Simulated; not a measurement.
Entries from a set of simulations; values are calculated unless marked as measured.

```cif
data_na2y
_symmetry_space_group_name_H-M 'I4/mmm'
_symmetry_Int_Tables_number 139
_cell_length_a 3.3432
_cell_length_b 3.3432
_cell_length_c 17.1919
_cell_angle_alpha 90.000
_cell_angle_beta 90.000
_cell_angle_gamma 90.000
_cell_volume 192.16
loop_
_atom_site_label
_atom_site_type_symbol
_atom_site_symmetry_multiplicity
_atom_site_Wyckoff_symbol
_atom_site_fract_x
_atom_site_fract_y
_atom_site_fract_z
_atom_site_occupancy
Y1 Y 2 a 0.00000 0.00000 0.00000 1
Na1 Na 4 e 0.50000 0.50000 0.16574 1
_calc_subject 'Na2Y (built on the sites of a database entry of LuAg2): from the cell to its phonons'
_calc_method 'DFT PBE+D3(BJ), scalar-relativistic, plane waves, PAW'
_calc_program 'unnamed code'
_calc_settings_of_one_run 'cutoff 420 eV, 20×20×20 k-mesh, Methfessel-Paxton occupations, smearing width 0.2 eV'
_calc_cost '4 runs, 5.1 min in all on 8 threads of Arm Neoverse V2, shared host (the runs of this entry)'
_calc_notes 'The structure was built from a prototype and need not be the compound’s stable phase. With no gap, or one that is small against the smearing, the frequencies hang on the k mesh and the smearing, most of all near Kohn anomalies. The phonon runs are without spin polarisation, although the cell has an odd electron count. In the phonons the program treats the change of the C6 weights of the dispersion term with coordination only in part. The starting cell was built on a prototype and not taken from a measurement, so the phase need not exist. These are harmonic frequencies at zero temperature: anharmonic shifts, linewidths and thermal expansion are left out.'
_calc_space_group_after_relaxation_within_0p01_a 'I4/mmm'
_calc_volume_per_atom '32.0 Å³'
_calc_electronic_character 'no gap on this mesh'
_calc_highest_optical_mode_at_the_zone_centre_no_lo_to_term '147 cm⁻¹'
_calc_lowest_optical_zone_centre_mode '80.7 cm⁻¹'
_calc_imaginary_modes_at_gamma_the_only_wavevector_solved 'none'
```

[Logs are printed without paths, hosts, clocks, repeated set-up lines and the standing remarks that a program may print on its own settings, such as how far it seeks lower states.]

[Hosts, paths, dates, database ids (printed as entryN), source tags and the programs' standing remarks are cut or masked in the printed files.]
